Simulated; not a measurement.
# Rb2MoF6 (started from the K2PtCl6 type) (Fm-3m): Hubbard U and Hund's J by constrained RPA, part 2 of 2

How strongly is the local Coulomb interaction screened in Rb2MoF6 (started from the K2PtCl6 type) (Fm-3m)?

Non-magnetic PBEsol, then constrained RPA, plane waves, PAW.

So far: Set-up; PBEsol bands and orbital weights.

The structure was built from a prototype and need not be the compound's stable phase.

### Step 3. Constrained RPA: Mo t2g, bands v1 to c2, 4×4×4 mesh, medium accuracy

Constrained RPA screens the interaction with every transition except those inside the target bands, which a later many-body model would treat itself.

This step: constrained RPA on PBEsol, plane waves, PAW.

Input file input.yaml:

```yaml
crystal:
  lattice:
    - [4.32995759, 0.0, 4.32995759]
    - [4.32995759, 4.32995759, 0.0]
    - [0.0, 4.32995759, 4.32995759]
  atoms:
    - { symbol: Rb, position: [0.25, 0.25, 0.25] }
    - { symbol: Rb, position: [0.75, 0.75, 0.75] }
    - { symbol: Mo, position: [0.0, 0.0, 0.0] }
    - { symbol: F, position: [0.2253420918, 0.2253420918, 0.7746579082] }
    - { symbol: F, position: [0.7746579082, 0.7746579082, 0.2253420918] }
    - { symbol: F, position: [0.2253420918, 0.7746579082, 0.2253420918] }
    - { symbol: F, position: [0.7746579082, 0.2253420918, 0.7746579082] }
    - { symbol: F, position: [0.7746579082, 0.2253420918, 0.2253420918] }
    - { symbol: F, position: [0.2253420918, 0.7746579082, 0.7746579082] }
kpoints:
  mp_grid: { grid: [8, 8, 8] }
hamiltonian:
  xc: pbesol
scf:
  occupations: { method: gaussian, width: 0.08 }
  n_extra_bands: 19
  max_iter: 150
  lower_state_search: "off"
output:
  crpa:
    kmesh: [4, 4, 4]
    target_bands: [v1, c2]
    projections: [{ species: Mo, l: d, shell: 4, orbitals: [dxz, dyz, dxy] }]
  local_orbitals:
    kmesh: [8, 8, 8]
    orbitals: [{ species: Mo, l: d, shell: 4, orbitals: [dxz, dyz, dxy] }]
    window: { bands: [v1, c2] }
    seedname: lo
```

Command:

```bash
$ dft run input.yaml --threads 4 --pin off --max-ram 14745MiB --backend cpu --events-out ev --progress --plain --runs-dir out
```

Numbers of over 12 decimals in the logs are rounded to 6 here.

Output:

```text
[...]
Crystal: 9 atoms, lattice volume = 162.361 Å³
Basis set: ecut = 420 eV, 3143 PW (Γ)
Bands: 56, of which v1, the nominal top of the filled ones, is band 37 counted from 1 (36 counted from 0)
Symmetry: 48 space group operations
[...]
k-points: 29 of 512
[...]
SCF iter   1: F=—  HF=-16140.782364 eV  |F-HF|=—  |Δ(HF+E_count)|=         —  Δρ=1.21e-2  dr2=1.53e-1  ethr=1.77e-3  ⟨swp⟩=6.1  Hψ=6918  notcnv=0  defer=142
[...]
SCF iter   9: F=-16140.743294 eV  HF=-16140.743294 eV  |F-HF|=5.96e-9  |Δ(HF+E_count)|=   3.22e-7  Δρ=5.83e-6  dr2=3.05e-8  ethr=1.35e-10  ⟨swp⟩=10.6  Hψ=6991  notcnv=0
SCF 1 converged in 9 iterations: F = -16140.743294 eV  dr2 = 3.05e-8
[...]
NSCF: frozen V_eff on 32 k-points
[...]
cRPA screening: q 1/64
cRPA screening: q 2/64
cRPA screening: q 10/64 (q-point 3)
cRPA screening: q 14/64 (q-point 6)
cRPA screening: q 20/64 (q-point 7)
cRPA screening: q 44/64 (q-point 8)
cRPA screening: q 56/64 (q-point 11)
cRPA screening: q 59/64 (q-point 28)
SCF converged after 9 iterations
Free energy (F): -16140.743294 eV
[...]
Internal energy: -16140.639913 eV  (E = F + TS)
E sigma→0 (E₀):  -16140.691604 eV
Entropy (-TS):   -0.103381 eV (-11.487 meV/atom)
Fermi energy:    6.092427 eV
[...]
--- Band table (eV; the first three rows and the last of 29) ---
  k-point 0: bands = [... 33 lower, 0.9241, 0.9241, 0.9241, 6.0581, 6.0581, 6.0581, 8.4279, 9.7975, ... 15 higher]
  k-point 1: bands = [... 33 lower, 0.9069, 0.9069, 0.9124, 6.0655, 6.0685, 6.0685, 8.6016, 9.7917, ... 15 higher]
  k-point 2: bands = [... 33 lower, 0.8634, 0.8634, 0.8822, 6.0827, 6.0927, 6.0927, 9.0811, 9.7745, ... 15 higher]
  k-point 28: bands = [... 33 lower, 0.6889, 0.8175, 0.8175, 6.1185, 6.1185, 6.1956, 9.3924, 9.8322, ... 15 higher]
--- cRPA (band scheme, projected local orbitals): target bands 37..39 (1-based), 3 Wannier function(s), 4×4×4 mesh, 78 bands' worth read of 83 solved, ecut_chi 136.0 eV, v(q+G=0) probe_charge, pair densities all_electron ---
  bands read: the sum over 78 bands ends inside a degenerate multiplet in 15 slots, whose members it reads at an even weight; the widest, k=0: bands 77 to 79 (counted from 1) at 2/3 each
  χ-basis size per q: N_G = 561..604
  window electrons = 2.0000, filled by tetrahedron_uncorrected; constrained ε̄⁻¹(q = 0, 0) head = 0.472020; min gauge Gram eig = 0.7330
  Kanamori averages over each shell's own Wannier functions (sites counted from 0, functions from 1):
    Site 2, 4D, 3 of 5 d orbitals (Wannier functions 1, 2, 3; wannier90's mr 2, 3, 5):
      screened: U = 5.7605 eV, U' = 5.0082 eV, J = 0.3436 eV
      screened, to within: U = 2.4e-2 eV, U' = 2.4e-2 eV, J = 6.9e-4 eV
      bare: V = 12.9342 eV, V' = 11.8744 eV, J = 0.4714 eV
  Hermiticity witness max|P − P†| over intra, direct and exchange elements: 3.55e-15 eV (screened), 4.14e-26 eV (bare)
  Reality witness max|Im| over intra, direct and exchange elements: 1.61e-20 eV (screened), 1.55e-20 eV (bare)
```

Run time: 1.8 min. Hardware: 4 threads of Arm Neoverse V1, shared host; peak memory 1.1 GiB; 7.1 min of CPU time.

This step gave:

* U: 5.760 eV
* U prime (inter-orbital): 5.008 eV
* J: 0.3436 eV
* bare V: 12.93 eV
* bare J: 0.4714 eV
* stated bound on U: 0.02312 eV
* U over bare V: 0.4454
* electrons in the window: 2.000
* head of the constrained inverse dielectric matrix: 0.4720
* least eigenvalue of the projection's overlap: 0.7330
* target functions: 3
* bands in the sums: 78
* r.m.s. miss of the model bands: 2.05e-5 eV
* width of the target bands: 0.1501 eV
* weight of the projected orbitals in the window: 0.7437

On the Mo t2g shell, screening brings the on-site interaction from 12.9 eV down to U = 5.76 eV.

Kanamori averages over each shell's functions. Crpa shells, by row:

```csv
site,element,shell,orbitals,U (eV),U' (eV),J (eV),bare V (eV),bare V' (eV),bare J (eV),bound on U (eV)
3,Mo,4D,3,5.76,5.008,0.3436,12.93,11.87,0.4714,0.02312
```

Density-density elements U_iijj, eV. U matrix, by row:

```csv
orbital,Mo3 dxz,Mo3 dyz,Mo3 dxy
Mo3 dxz,5.76,5.008,5.008
Mo3 dyz,5.008,5.76,5.008
Mo3 dxy,5.008,5.008,5.76
```

Exchange elements U_ijji, eV. J matrix, by row:

```csv
orbital,Mo3 dxz,Mo3 dyz,Mo3 dxy
Mo3 dxz,-,0.344,0.344
Mo3 dyz,0.344,-,0.344
Mo3 dxy,0.344,0.344,-
```

Projected local orbitals of the target window. Electronic bands along the path, in eV, zero at the Fermi level; # counts the bands kept:

```csv
point,#1,#2,#3
Γ,-0.03,-0.03,-0.03
halfway,-0.04,0.03,0.03
X,-0.05,0.10,0.10
halfway,-0.04,0.10,0.10
U,-0.01,0.08,0.08
jump to K,-0.01,0.08,0.08
halfway,0.00,0.01,0.02
Γ,-0.03,-0.03,-0.03
halfway,-0.01,0.00,0.00
L,0.01,0.03,0.03
halfway,0.02,0.03,0.07
W,0.03,0.03,0.10
halfway,-0.03,0.08,0.10
X,-0.05,0.10,0.10
```

The same for Kohn-Sham, solved directly:

```csv
point,#1,#2,#3
Γ,-0.03,-0.03,-0.03
X,-0.05,0.10,0.10
U,-0.01,0.08,0.08
K,-0.01,0.08,0.08
Γ,-0.03,-0.03,-0.03
L,0.01,0.03,0.03
W,0.03,0.03,0.10
X,-0.05,0.10,0.10
```

The first set of electronic bands as a text plot (rows in eV):

```
    0.1 |           ****                                 ********
    0.1 |              **
    0.1 |         **    **                              *     *
    0.1 |                **
    0.1 |        *        **                           *
    0.1 |                                             *      *
    0.1 |                  *                                *
    0.1 |       *           *                        *
    0.1 |
    0.0 |                   ***                     *
    0.0 |                                          *       *
    0.0 |      *             **                 *******
    0.0 |                    ***               *       ****
    0.0 |                   *   *             *    ****
    0.0 |    **                **            *  ***        *
    0.0 |                  *     *            **
    0.0 |                       *           **
    0.0 |   *                    ***                        *
    0.0 |                 *      *         **
    0.0 |  *             *        ***     **                 *
    0.0 |               *         ***    **
    0.0 | *                         **  **                    *
    0.0 |*******       *              **
    0.0 |       *******                                        **
         Γ           X  U|K            Γ         L        W     X
```

Onsite levels, by row:

```csv
orbital,level less Fermi level (eV)
Mo3 dxz,0.0294
Mo3 dyz,0.0294
Mo3 dxy,0.0294
```

Largest distinct elements between sites. Hoppings, by row:

```csv
from,to,cell,distance (Å),t (eV)
Mo3 dxz,Mo3 dxz,0 -1 1,6.123,-0.018
Mo3 dyz,Mo3 dxy,1 0 0,6.123,0.0016
Mo3 dxy,Mo3 dxy,0 -1 1,6.123,9.00e-4
Mo3 dyz,Mo3 dyz,1 -1 1,8.66,7.00e-4
Mo3 dyz,Mo3 dyz,2 -2 0,12.25,-2.00e-4
Mo3 dxy,Mo3 dxy,-1 1 -1,8.66,-1.00e-4
Mo3 dxy,Mo3 dxy,1 -2 0,10.61,-1.00e-4
Mo3 dxy,Mo3 dxy,2 -2 -1,13.69,0
Mo3 dyz,Mo3 dyz,3 -3 0,18.37,0
Mo3 dxy,Mo3 dxy,-3 1 1,15,0
Mo3 dxy,Mo3 dyz,0 -1 3,16.2,0
Mo3 dyz,Mo3 dyz,2 -2 -2,17.32,0
```

### Step 4. Outcome

```json
{"Mo t2g": "U 5.76 eV, U′ 5.01 eV, J 0.34 eV, bare V 12.9 eV", "method": "constrained RPA on non-magnetic PBEsol, 4×4×4 mesh, static; search for lower states off"}
```

What this shows: For Mo t2g, screening cuts the on-site interaction from 12.93 eV to 5.76 eV (45 %), while J goes only from 0.47 eV to 0.34 eV: the monopole is screened far more than the multipoles. U − 2J differs from U′ by +0.07 eV, so the Kanamori relation holds well. U is 38 times the width of the target bands. The parent state is non-magnetic and the interaction static (zero frequency); U depends on the window and the orbitals, so it belongs to this model alone. The bands cross the Fermi level under this constraint, which need not be the crystal's state: magnetic order, correlation or a lattice distortion may open a gap.

[Paths, hosts, dates, memory and timing lines, banners, echoed tables and standing remarks are left out of the program output.]

[Logs are printed without paths, hosts, clocks, repeated set-up lines and the standing remarks that a program may print on its own settings, such as how far it seeks lower states.]

[Runs of the session that timed out or met a known fault of the program may be left out.]

[Hosts, paths, dates, database ids (printed as entryN), source tags and the programs' standing remarks are cut or masked in the printed files.]
